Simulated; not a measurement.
# Li2O (111) on Al(111): work function and capacitance, part 3 of 6

Aim: how a film of Li2O (111) changes the work function of Al(111), and how thick it looks to a field.

Plane-wave DFT, PBE-D3(BJ), built-in PAW.

So far, work function, upper face (eV): step 2 (the bare metal) 4.06; step 3 (25 atoms, units 1) 2.96.

## Step 6: Field on, atoms free, 25 atoms, units 1, field 0.1 V/Å

Now the atoms may follow the field. A weak field makes forces of meV/Å to tens of meV/Å, so the force tolerance is set well below the usual one.

Input file input.yaml:

```yaml
crystal:
  lattice:
    - [5.6583213037, 7.0e-10, 0.0]
    - [-2.8291606525, 4.9002499914, 0.0]
    - [0.0, 0.0, 28.5086761203]
  atoms:
    - { symbol: Al, position: [0.0, 0.0, 0.3156933686] }
    - { symbol: Al, position: [0.0, 0.5, 0.3156933686] }
    - { symbol: Al, position: [0.5, 0.0, 0.3156933686] }
    - { symbol: Al, position: [0.5, 0.5, 0.3156933686] }
    - { symbol: Al, position: [0.3333333333, 0.1666666667, 0.3985149042] }
    - { symbol: Al, position: [0.3333333333, 0.6666666667, 0.3985149042] }
    - { symbol: Al, position: [0.8333333333, 0.1666666667, 0.3985149042] }
    - { symbol: Al, position: [0.8333333333, 0.6666666667, 0.3985149042] }
    - { symbol: Al, position: [0.1666666667, 0.3333333333, 0.4785902971] }
    - { symbol: Al, position: [0.1629161851, 0.8318006246, 0.4778720104] }
    - { symbol: Al, position: [0.6688844395, 0.3370838149, 0.4778720104] }
    - { symbol: Al, position: [0.6681993754, 0.8311155605, 0.4778720104] }
    - { symbol: Al, position: [-0.0051711195, 0.0002053496, 0.5610781769] }
    - { symbol: Al, position: [0.0053764691, 0.5051711195, 0.5610781769] }
    - { symbol: Al, position: [0.5, 0.0, 0.554392968] }
    - { symbol: Al, position: [0.4997946504, 0.4946235309, 0.5610781769] }
    - { symbol: Li, position: [0.1666666667, 0.3333333333, 0.6501075536] }
    - { symbol: Li, position: [0.5, 0.0, 0.6510348581] }
    - { symbol: Li, position: [0.8333333333, 0.6666666667, 0.6500180347] }
    - { symbol: O, position: [0.1653795427, 0.6655401207, 0.673774771] }
    - { symbol: O, position: [0.500160578, 0.3346204573, 0.673774771] }
    - { symbol: O, position: [0.8344598793, -0.000160578, 0.673774771] }
    - { symbol: Li, position: [0.1650960835, -0.0001709526, 0.6945348488] }
    - { symbol: Li, position: [0.5001709526, 0.6652670362, 0.6945348488] }
    - { symbol: Li, position: [0.8347329638, 0.3349039165, 0.6945348488] }
kpoints:
  mp_grid: { grid: [6, 6, 1] }
hamiltonian:
  xc: pbe
  dispersion: d3bj
scf:
  occupations: { method: fermi_dirac, width: 0.1 }
  convergence: { dr2_threshold: 1.0e-10 }
efield:
  axis: 3
  dipole_correction: true
  ramp_position: 0.9744
  ramp_width: 0.0638
  amplitude: 0.1
relax:
  f_tol: 0.001
  max_steps: 60
  constraints: [{ sites: [0, 1, 2, 3, 4, 5, 6, 7] }]
output:
  write_potential: true
  write_density: true
  volumetric_format: npy
```

Command:

```console
dft run input.yaml --threads 4 --pin off --max-ram 8192MiB --backend cpu --events-out ev --progress --plain --runs-dir out
```

Numbers of over 12 decimals in the logs are rounded to 6 here.

The log of the run:

```text
[...]
Crystal: 25 atoms, lattice volume = 790.465 Å³
Basis set: ecut = 420 eV, 15479 PW (Γ), exchange–correlation on 80×80×384 points (8 copies of the dense FFT grid, shifted against one another)
Bands: 67, of which v1, the nominal top of the filled ones, is band 42 counted from 1 (41 counted from 0)
Symmetry: 3 space group operations
[...]
k-points: 8 of 36 (time reversal used)
[...]
SCF iter   1: F=—  HF=-11555.662306 eV  |F-HF|=—  |Δ(HF+E_count)|=         —  Δρ=5.72e-2  dr2=7.12e1  ethr=3.10e-3  p=0.215 e·Å  D=4.93e-2 V/Å  ΔV_dip=-1.41 eV  dr2_dipole=1.66e1  V_vac-E_F(+/−)=7.60/6.40 eV  ⟨swp⟩=11.8  Hψ=3393  notcnv=0  defer=15
[...]
SCF iter  16: F=-11541.100916 eV  HF=-11541.100916 eV  |F-HF|=2.18e-11  |Δ(HF+E_count)|=  8.55e-11  Δρ=1.82e-8  dr2=7.58e-12  ethr=1.00e-12  p=0.362 e·Å  D=8.28e-2 V/Å  ΔV_dip=-2.36 eV  dr2_dipole=1.32e-13  V_vac-E_F(+/−)=3.64/3.39 eV  ⟨swp⟩=7.8  Hψ=2471  notcnv=0
SCF 1 converged in 16 iterations: F = -11541.100916 eV  dr2 = 7.58e-12
[...]
relax step   1: F+E_penalty+E_count = -11541.10091609 eV  Δ(F+E_penalty+E_count) = +0.000e0 eV  max|allowed force component| = 3.972e-2 eV/Å  Δτ_max = 0.0000 Å  (16 SCF iters, accepted)
[...]
SCF iter   8: F=-11541.101273 eV  HF=-11541.101273 eV  |F-HF|=3.06e-10  |Δ(HF+E_count)|=   3.49e-9  Δρ=4.70e-8  dr2=4.03e-11  ethr=1.00e-12  p=0.368 e·Å  D=8.43e-2 V/Å  ΔV_dip=-2.40 eV  dr2_dipole=3.76e-14  V_vac-E_F(+/−)=3.60/3.39 eV  ⟨swp⟩=6.2  Hψ=2883  notcnv=0
SCF 2 converged in 8 iterations: F = -11541.101273 eV  dr2 = 4.03e-11
[...]
relax step   2: F+E_penalty+E_count = -11541.10127271 eV  Δ(F+E_penalty+E_count) = -3.566e-4 eV  max|allowed force component| = 1.046e-2 eV/Å  Δτ_max = 0.0101 Å  (8 SCF iters, accepted)
SCF iter   1: F=—  HF=-11541.101294 eV  |F-HF|=—  |Δ(HF+E_count)|=         —  Δρ=4.30e-5  dr2=1.79e-4  ethr=3.66e-6  p=0.368 e·Å  D=8.43e-2 V/Å  ΔV_dip=-2.40 eV  dr2_dipole=4.31e-5  V_vac-E_F(+/−)=3.60/3.39 eV  ⟨swp⟩=3.5  Hψ=937  notcnv=0  defer=55
[...]
SCF iter   7: F=-11541.101323 eV  HF=-11541.101323 eV  |F-HF|=1.67e-10  |Δ(HF+E_count)|=   8.14e-9  Δρ=5.90e-8  dr2=6.65e-11  ethr=1.00e-12  p=0.370 e·Å  D=8.46e-2 V/Å  ΔV_dip=-2.41 eV  dr2_dipole=6.15e-13  V_vac-E_F(+/−)=3.59/3.39 eV  ⟨swp⟩=6.1  Hψ=2886  notcnv=0
SCF 3 converged in 7 iterations: F = -11541.101323 eV  dr2 = 6.65e-11
relax step   3: F+E_penalty+E_count = -11541.10132256 eV  Δ(F+E_penalty+E_count) = -4.984e-5 eV  max|allowed force component| = 1.514e-3 eV/Å  Δτ_max = 0.0020 Å  (7 SCF iters, accepted)
[...]
relax step   4: F+E_penalty+E_count = -11541.10132319 eV  Δ(F+E_penalty+E_count) = -6.297e-7 eV  max|allowed force component| = 1.010e-3 eV/Å  Δτ_max = 0.0002 Å  (6 SCF iters, accepted)
SCF iter   1: F=—  HF=-11541.101281 eV  |F-HF|=—  |Δ(HF+E_count)|=         —  Δρ=5.47e-6  dr2=5.96e-7  ethr=1.63e-8  p=0.370 e·Å  D=8.46e-2 V/Å  ΔV_dip=-2.41 eV  dr2_dipole=2.33e-8  V_vac-E_F(+/−)=3.59/3.39 eV  ⟨swp⟩=2.2  Hψ=965  notcnv=0  defer=55
[...]
SCF iter   6: F=-11541.101323 eV  HF=-11541.101323 eV  |F-HF|=1.11e-10  |Δ(HF+E_count)|=  3.04e-10  Δρ=4.76e-8  dr2=1.66e-11  ethr=1.00e-12  p=0.370 e·Å  D=8.46e-2 V/Å  ΔV_dip=-2.41 eV  dr2_dipole=8.14e-14  V_vac-E_F(+/−)=3.59/3.39 eV  ⟨swp⟩=6.4  Hψ=2642  notcnv=0
SCF 5 converged in 6 iterations: F = -11541.101323 eV  dr2 = 1.66e-11
relax step   5: F+E_penalty+E_count = -11541.10132346 eV  Δ(F+E_penalty+E_count) = -2.732e-7 eV  max|allowed force component| = 7.383e-4 eV/Å  Δτ_max = 0.0006 Å  (6 SCF iters, accepted)
[...]
SCF converged after 6 iterations
Free energy (F): -11541.101323 eV
[...]
Internal energy: -11540.854434 eV  (E = F + TS)
E sigma→0 (E₀):  -11540.977878 eV
Entropy (-TS):   -0.246890 eV (-9.876 meV/atom)
Fermi energy:    1.057169 eV
Dipole field:    D = 0.084631 V/Å  (p = 0.369700 e·Å, saw-weighted, corrected)
Work function:   not extracted (applied field tilts the vacuum); planar V_es + V_field profile in the machine report
[...]
--- Forces (eV/Å), atoms counted from 1 ---
  atom   1  Al    -0.00461414    -0.00595452     0.11862512
  atom   2  Al    -0.00284970     0.00697322     0.11862512
  atom   3  Al     0.00000000    -0.00000000     0.10004005
  atom   4  Al     0.00746383    -0.00101870     0.11862512
  atom   5  Al     0.00428627     0.00817463    -0.09061635
  atom   6  Al    -0.00922257    -0.00037530    -0.09061635
  atom   7  Al     0.00493630    -0.00779933    -0.09061635
  atom   8  Al    -0.00000000    -0.00000000    -0.18409769
  atom   9  Al    -0.00000000     0.00000000     0.00002944
  atom  10  Al     0.00002035     0.00001187    -0.00003825
  atom  11  Al     0.00000011    -0.00002357    -0.00003825
  atom  12  Al    -0.00002046     0.00001169    -0.00003825
  atom  13  Al    -0.00002046    -0.00000676     0.00001366
  atom  14  Al     0.00000437     0.00002110     0.00001366
  atom  15  Al     0.00000000     0.00000000     0.00007018
  atom  16  Al     0.00001609    -0.00001434     0.00001366
  atom  17  Li    -0.00000000     0.00000000    -0.00006295
  atom  18  Li    -0.00000000     0.00000000     0.00010489
  atom  19  Li    -0.00000000     0.00000000    -0.00005769
  atom  20  O     -0.00035820    -0.00064574    -0.00001276
  atom  21  O     -0.00038013     0.00063308    -0.00001276
  atom  22  O      0.00073832     0.00001266    -0.00001276
  atom  23  Li    -0.00020546     0.00000314     0.00001866
  atom  24  Li     0.00010001    -0.00017950     0.00001866
  atom  25  Li     0.00010545     0.00017636     0.00001866
  max |Σ_I F_I| component: 3.53e-6 eV/Å
--- Band table (eV; the first three rows and the last of 8) ---
  k-point 0: bands = [... 38 lower, -0.5240, -0.1863, -0.1863, 0.6307, 0.8785, 1.0078, 1.0255, 1.0255, ... 21 higher]
  k-point 1: bands = [... 38 lower, -0.2575, -0.1199, -0.0547, 0.3079, 0.4549, 0.7883, 0.9012, 1.5492, ... 21 higher]
  k-point 2: bands = [... 38 lower, 0.1505, 0.2022, 0.7148, 1.2134, 1.3168, 1.3337, 1.7505, 1.8666, ... 21 higher]
  k-point 7: bands = [... 38 lower, -0.2035, 0.3795, 0.3912, 1.4732, 2.1978, 2.2493, 2.3256, 2.9328, ... 21 higher]
--- Relaxed structure (5 steps of the walk, 5 accepted, 0 SCFs on fresh bases) ---
  F+E_penalty+E_count = -11541.10132346 eV   max|allowed force component| = 7.383e-4 eV/Å
  atoms:
    - { symbol: Al, position: [2.127927465308138e-18, -2.927779546650942e-17, 0.315693] }
    - { symbol: Al, position: [5.551115123125783e-17, 0.5, 0.315693] }
    - { symbol: Al, position: [0.5, -2.927779546166266e-17, 0.315693] }
    - { symbol: Al, position: [0.500000, 0.5, 0.315693] }
    - { symbol: Al, position: [0.333333, 0.166667, 0.398515] }
    - { symbol: Al, position: [0.333333, 0.666667, 0.398515] }
    - { symbol: Al, position: [0.833333, 0.166667, 0.398515] }
    - { symbol: Al, position: [0.833333, 0.666667, 0.398515] }
    - { symbol: Al, position: [0.166667, 0.333333, 0.478625] }
    - { symbol: Al, position: [0.162858, 0.831797, 0.477889] }
    - { symbol: Al, position: [0.668938, 0.337142, 0.477889] }
    - { symbol: Al, position: [0.668203, 0.831062, 0.477889] }
    - { symbol: Al, position: [-0.00542365, 0.000202861, 0.561167] }
    - { symbol: Al, position: [0.00562651, 0.505424, 0.561167] }
    - { symbol: Al, position: [0.5, -2.927779546166266e-17, 0.554353] }
    - { symbol: Al, position: [0.499797, 0.494373, 0.561167] }
    - { symbol: Li, position: [0.166667, 0.333333, 0.649955] }
    - { symbol: Li, position: [0.5, -2.927779546166266e-17, 0.650841] }
    - { symbol: Li, position: [0.833333, 0.666667, 0.649867] }
    - { symbol: O, position: [0.165363, 0.665527, 0.673429] }
    - { symbol: O, position: [0.500164, 0.334637, 0.673429] }
    - { symbol: O, position: [0.834473, -0.000164116, 0.673429] }
    - { symbol: Li, position: [0.165148, -0.000170491, 0.694406] }
    - { symbol: Li, position: [0.500170, 0.665319, 0.694406] }
    - { symbol: Li, position: [0.834681, 0.334852, 0.694406] }
```

The job ended after 2.6 min (4 threads of AMD EPYC (Zen 3), shared host; peak memory 1.5 GiB; 7.9 min of CPU time).

Step by step:

| step | energy less that of the first step (eV) | largest force component (eV/Å) |
| --- | --- | --- |
| 1 | 0.0000 | 0.0397 |
| 2 | -0.0004 | 0.0105 |
| 3 | -0.0004 | 0.0015 |
| 4 | -0.0004 | 0.0010 |
| 5 | -0.0004 | 0.0007 |

Forces are held to the 3 operations that the run works with; a distortion that breaks them can't arise in this run.

The relaxed structure:

```cif
data_structure
_symmetry_space_group_name_H-M 'P 1'
_symmetry_Int_Tables_number 1
_cell_length_a 5.6583
_cell_length_b 5.6583
_cell_length_c 28.5087
_cell_angle_alpha 90.000
_cell_angle_beta 90.000
_cell_angle_gamma 120.000
_cell_volume 790.47
loop_
_atom_site_label
_atom_site_type_symbol
_atom_site_fract_x
_atom_site_fract_y
_atom_site_fract_z
_atom_site_occupancy
Al1 Al 0.00000 0.00000 0.31569 1
Al2 Al 0.00000 0.50000 0.31569 1
Al3 Al 0.50000 0.00000 0.31569 1
Al4 Al 0.50000 0.50000 0.31569 1
Al5 Al 0.33333 0.16667 0.39851 1
Al6 Al 0.33333 0.66667 0.39851 1
Al7 Al 0.83333 0.16667 0.39851 1
Al8 Al 0.83333 0.66667 0.39851 1
Al9 Al 0.16667 0.33333 0.47863 1
Al10 Al 0.16286 0.83180 0.47789 1
Al11 Al 0.66894 0.33714 0.47789 1
Al12 Al 0.66820 0.83106 0.47789 1
Al13 Al 0.99458 0.00020 0.56117 1
Al14 Al 0.00563 0.50542 0.56117 1
Al15 Al 0.50000 0.00000 0.55435 1
Al16 Al 0.49980 0.49437 0.56117 1
Li17 Li 0.16667 0.33333 0.64995 1
Li18 Li 0.50000 0.00000 0.65084 1
Li19 Li 0.83333 0.66667 0.64987 1
O20 O 0.16536 0.66553 0.67343 1
O21 O 0.50016 0.33464 0.67343 1
O22 O 0.83447 0.99984 0.67343 1
Li23 Li 0.16515 0.99983 0.69441 1
Li24 Li 0.50017 0.66532 0.69441 1
Li25 Li 0.83468 0.33485 0.69441 1
```

Numbers from this step:

- energy at zero smearing: -11540.9779 eV
- dipole along the normal: 0.3697 e·Å

The relaxation took 5 steps and lowered the energy by 4.1e-4 eV; the largest force on the free atoms ends at 7.4e-4 eV/Å.

The dipole is 0.370 e·Å.

## Step 7: Relaxing in the field, 25 atoms, units 1, field -0.1 V/Å

The opposite sign, again from the field-free geometry; the difference of the two cancels what relaxes without a field.

Edit input.yaml of step 6 so:

```diff
@@ -44,3 +44,3 @@
   ramp_width: 0.0638
-  amplitude: 0.1
+  amplitude: -0.1
 relax:
```

The log of the run:

```text
[...]
Crystal: 25 atoms, lattice volume = 790.465 Å³
Basis set: ecut = 420 eV, 15479 PW (Γ), exchange–correlation on 80×80×384 points (8 copies of the dense FFT grid, shifted against one another)
Bands: 67, of which v1, the nominal top of the filled ones, is band 42 counted from 1 (41 counted from 0)
Symmetry: 3 space group operations
[...]
k-points: 8 of 36 (time reversal used)
[...]
SCF iter   1: F=—  HF=-11555.635328 eV  |F-HF|=—  |Δ(HF+E_count)|=         —  Δρ=5.72e-2  dr2=7.09e1  ethr=3.10e-3  p=-0.216 e·Å  D=-4.94e-2 V/Å  ΔV_dip=1.41 eV  dr2_dipole=1.60e1  V_vac-E_F(+/−)=6.38/7.59 eV  ⟨swp⟩=12.0  Hψ=3351  notcnv=0  defer=18
[...]
SCF iter  16: F=-11541.068887 eV  HF=-11541.068887 eV  |F-HF|=7.28e-12  |Δ(HF+E_count)|=  6.71e-10  Δρ=3.78e-8  dr2=3.65e-11  ethr=1.00e-12  p=-0.042 e·Å  D=-9.53e-3 V/Å  ΔV_dip=0.27 eV  dr2_dipole=8.88e-15  V_vac-E_F(+/−)=2.22/4.57 eV  ⟨swp⟩=8.0  Hψ=2506  notcnv=0
SCF 1 converged in 16 iterations: F = -11541.068887 eV  dr2 = 3.65e-11
[...]
relax step   1: F+E_penalty+E_count = -11541.06888662 eV  Δ(F+E_penalty+E_count) = +0.000e0 eV  max|allowed force component| = 3.714e-2 eV/Å  Δτ_max = 0.0000 Å  (16 SCF iters, accepted)
[...]
SCF iter   9: F=-11541.069210 eV  HF=-11541.069210 eV  |F-HF|=9.09e-12  |Δ(HF+E_count)|=  2.96e-10  Δρ=2.67e-8  dr2=1.21e-11  ethr=1.00e-12  p=-0.048 e·Å  D=-1.09e-2 V/Å  ΔV_dip=0.31 eV  dr2_dipole=1.67e-12  V_vac-E_F(+/−)=2.26/4.57 eV  ⟨swp⟩=7.2  Hψ=2389  notcnv=0
SCF 2 converged in 9 iterations: F = -11541.069210 eV  dr2 = 1.21e-11
relax step   2: F+E_penalty+E_count = -11541.06921045 eV  Δ(F+E_penalty+E_count) = -3.238e-4 eV  max|allowed force component| = 9.990e-3 eV/Å  Δτ_max = 0.0108 Å  (9 SCF iters, accepted)
SCF iter   1: F=—  HF=-11541.069217 eV  |F-HF|=—  |Δ(HF+E_count)|=         —  Δρ=3.87e-5  dr2=1.41e-4  ethr=2.38e-6  p=-0.048 e·Å  D=-1.09e-2 V/Å  ΔV_dip=0.31 eV  dr2_dipole=4.18e-5  V_vac-E_F(+/−)=2.26/4.57 eV  ⟨swp⟩=3.9  Hψ=1007  notcnv=0  defer=51
[...]
SCF iter   7: F=-11541.069257 eV  HF=-11541.069257 eV  |F-HF|=1.51e-10  |Δ(HF+E_count)|=   4.16e-9  Δρ=6.16e-8  dr2=4.28e-11  ethr=1.00e-12  p=-0.049 e·Å  D=-1.12e-2 V/Å  ΔV_dip=0.32 eV  dr2_dipole=9.10e-13  V_vac-E_F(+/−)=2.27/4.57 eV  ⟨swp⟩=6.6  Hψ=2872  notcnv=0
SCF 3 converged in 7 iterations: F = -11541.069257 eV  dr2 = 4.28e-11
[...]
relax step   3: F+E_penalty+E_count = -11541.06925663 eV  Δ(F+E_penalty+E_count) = -4.617e-5 eV  max|allowed force component| = 2.810e-3 eV/Å  Δτ_max = 0.0023 Å  (7 SCF iters, accepted)
[...]
relax step   4: F+E_penalty+E_count = -11541.06925821 eV  Δ(F+E_penalty+E_count) = -1.584e-6 eV  max|allowed force component| = 1.604e-3 eV/Å  Δτ_max = 0.0003 Å  (6 SCF iters, accepted)
SCF iter   1: F=—  HF=-11541.069203 eV  |F-HF|=—  |Δ(HF+E_count)|=         —  Δρ=8.22e-6  dr2=1.23e-6  ethr=2.74e-8  p=-0.049 e·Å  D=-1.12e-2 V/Å  ΔV_dip=0.32 eV  dr2_dipole=1.54e-9  V_vac-E_F(+/−)=2.27/4.57 eV  ⟨swp⟩=2.2  Hψ=921  notcnv=0  defer=51
[...]
SCF iter   5: F=-11541.069259 eV  HF=-11541.069259 eV  |F-HF|=9.09e-11  |Δ(HF+E_count)|=   1.75e-9  Δρ=7.82e-8  dr2=7.46e-11  ethr=1.00e-12  p=-0.049 e·Å  D=-1.12e-2 V/Å  ΔV_dip=0.32 eV  dr2_dipole=7.98e-12  V_vac-E_F(+/−)=2.27/4.57 eV  ⟨swp⟩=8.0  Hψ=2594  notcnv=0
SCF 5 converged in 5 iterations: F = -11541.069259 eV  dr2 = 7.46e-11
relax step   5: F+E_penalty+E_count = -11541.06925899 eV  Δ(F+E_penalty+E_count) = -7.800e-7 eV  max|allowed force component| = 2.497e-4 eV/Å  Δτ_max = 0.0006 Å  (5 SCF iters, accepted)
[...]
SCF converged after 5 iterations
Free energy (F): -11541.069259 eV
[...]
Internal energy: -11540.822601 eV  (E = F + TS)
E sigma→0 (E₀):  -11540.945930 eV
Entropy (-TS):   -0.246658 eV (-9.866 meV/atom)
Fermi energy:    1.096120 eV
Dipole field:    D = -0.011240 V/Å  (p = -0.049102 e·Å, saw-weighted, corrected)
Work function:   not extracted (applied field tilts the vacuum); planar V_es + V_field profile in the machine report
[...]
--- Forces (eV/Å), atoms counted from 1 ---
  atom   1  Al    -0.00445561    -0.00601566     0.11751319
  atom   2  Al    -0.00298191     0.00686650     0.11751319
  atom   3  Al     0.00000000    -0.00000000     0.09922446
  atom   4  Al     0.00743752    -0.00085084     0.11751319
  atom   5  Al     0.00489360     0.00730747    -0.09055071
  atom   6  Al    -0.00877526     0.00058425    -0.09055071
  atom   7  Al     0.00388166    -0.00789172    -0.09055071
  atom   8  Al    -0.00000000    -0.00000000    -0.18009520
  atom   9  Al     0.00000000     0.00000000    -0.00003191
  atom  10  Al    -0.00003333    -0.00002097     0.00001737
  atom  11  Al    -0.00000149     0.00003935     0.00001737
  atom  12  Al     0.00003482    -0.00001838     0.00001737
  atom  13  Al     0.00002124     0.00000497    -0.00002548
  atom  14  Al    -0.00000631    -0.00002088    -0.00002548
  atom  15  Al    -0.00000000     0.00000000    -0.00001072
  atom  16  Al    -0.00001493     0.00001591    -0.00002548
  atom  17  Li    -0.00000000     0.00000000     0.00020862
  atom  18  Li    -0.00000000     0.00000000    -0.00003103
  atom  19  Li    -0.00000000     0.00000000    -0.00004890
  atom  20  O     -0.00008587     0.00023874     0.00001032
  atom  21  O      0.00024969    -0.00004500     0.00001032
  atom  22  O     -0.00016382    -0.00019374     0.00001032
  atom  23  Li     0.00004868    -0.00002030    -0.00003729
  atom  24  Li    -0.00000676     0.00005231    -0.00003729
  atom  25  Li    -0.00004192    -0.00003201    -0.00003729
  max |Σ_I F_I| component: 2.50e-6 eV/Å
--- Band table (eV; the first three rows and the last of 8) ---
  k-point 0: bands = [... 38 lower, -0.4952, -0.1614, -0.1614, 0.6700, 0.9216, 1.0518, 1.0638, 1.0638, ... 21 higher]
  k-point 1: bands = [... 38 lower, -0.2325, -0.0831, -0.0209, 0.3484, 0.4907, 0.8284, 0.9394, 1.5899, ... 21 higher]
  k-point 2: bands = [... 38 lower, 0.1847, 0.2360, 0.7516, 1.2559, 1.3556, 1.3717, 1.7883, 1.9082, ... 21 higher]
  k-point 7: bands = [... 38 lower, -0.1780, 0.4157, 0.4308, 1.5123, 2.2431, 2.2929, 2.3682, 2.9741, ... 21 higher]
--- Relaxed structure (5 steps of the walk, 5 accepted, 0 SCFs on fresh bases) ---
  F+E_penalty+E_count = -11541.06925899 eV   max|allowed force component| = 2.497e-4 eV/Å
  atoms:
    - { symbol: Al, position: [2.127927465308138e-18, -2.927779546650942e-17, 0.315693] }
    - { symbol: Al, position: [5.551115123125783e-17, 0.5, 0.315693] }
    - { symbol: Al, position: [0.5, -2.927779546166266e-17, 0.315693] }
    - { symbol: Al, position: [0.500000, 0.5, 0.315693] }
    - { symbol: Al, position: [0.333333, 0.166667, 0.398515] }
    - { symbol: Al, position: [0.333333, 0.666667, 0.398515] }
    - { symbol: Al, position: [0.833333, 0.166667, 0.398515] }
    - { symbol: Al, position: [0.833333, 0.666667, 0.398515] }
    - { symbol: Al, position: [0.166667, 0.333333, 0.478582] }
    - { symbol: Al, position: [0.163007, 0.831859, 0.477882] }
    - { symbol: Al, position: [0.668851, 0.336993, 0.477882] }
    - { symbol: Al, position: [0.668141, 0.831149, 0.477882] }
    - { symbol: Al, position: [-0.00493302, 0.000223187, 0.561031] }
    - { symbol: Al, position: [0.0051562, 0.504933, 0.561031] }
    - { symbol: Al, position: [0.5, -2.927779546166266e-17, 0.554490] }
    - { symbol: Al, position: [0.499777, 0.494844, 0.561031] }
    - { symbol: Li, position: [0.166667, 0.333333, 0.650312] }
    - { symbol: Li, position: [0.5, -2.927779546166266e-17, 0.651301] }
    - { symbol: Li, position: [0.833333, 0.666667, 0.650233] }
    - { symbol: O, position: [0.165487, 0.665639, 0.674172] }
    - { symbol: O, position: [0.500153, 0.334513, 0.674172] }
    - { symbol: O, position: [0.834361, -0.000152768, 0.674172] }
    - { symbol: Li, position: [0.165099, -0.000152106, 0.694729] }
    - { symbol: Li, position: [0.500152, 0.665251, 0.694729] }
    - { symbol: Li, position: [0.834749, 0.334901, 0.694729] }
```

Wall time 3 min (4 threads); peak memory 1.5 GiB; 8.1 min of CPU time.

Relaxation path:

```
step  energy less that of the first step (eV)  largest force component (eV/Å)
   1                                   0.0000                          0.0371
   2                                  -0.0003                          0.0100
   3                                  -0.0004                          0.0028
   4                                  -0.0004                          0.0016
   5                                  -0.0004                          0.0003
```

The run keeps the 3 symmetry operations that it works with, so distortions that break them were not tested.

The atoms that moved most (Å):

| atom | dx | dy | dz | length |
| --- | --- | --- | --- | --- |
| O21 | 0.000 | -0.001 | 0.011 | 0.011 |
| O20 | 0.000 | 0.000 | 0.011 | 0.011 |
| O22 | -0.001 | 0.000 | 0.011 | 0.011 |
| Li18 | 0.000 | 0.000 | 0.008 | 0.008 |
| Li19 | 0.000 | 0.000 | 0.006 | 0.006 |
| Li17 | 0.000 | 0.000 | 0.006 | 0.006 |
| Li25 | 0.000 | 0.000 | 0.006 | 0.006 |
| Li23 | 0.000 | 0.000 | 0.006 | 0.006 |

Numbers from this step:

```yaml
energy_at_zero_smearing: -11540.9459 eV
dipole_along_the_normal: -0.04910 e·Å
```

The relaxation took 5 steps and lowered the energy by 3.7e-4 eV; the largest force on the free atoms ends at 2.5e-4 eV/Å.

The dipole is -0.0491 e·Å.

[end of part 3 of 6]

[Logs are printed without paths, hosts, clocks, repeated set-up lines and the standing remarks that a program may print on its own settings, such as how far it seeks lower states.]

[Hosts, paths, dates, database ids (printed as entryN), source tags and the programs' standing remarks are cut or masked in the printed files.]

[Maps of the electrostatic potential energy from the program leave out the sawtooth potential of an applied field or a dipole correction, so their vacuum need not be flat; planar profiles and work functions include it.]
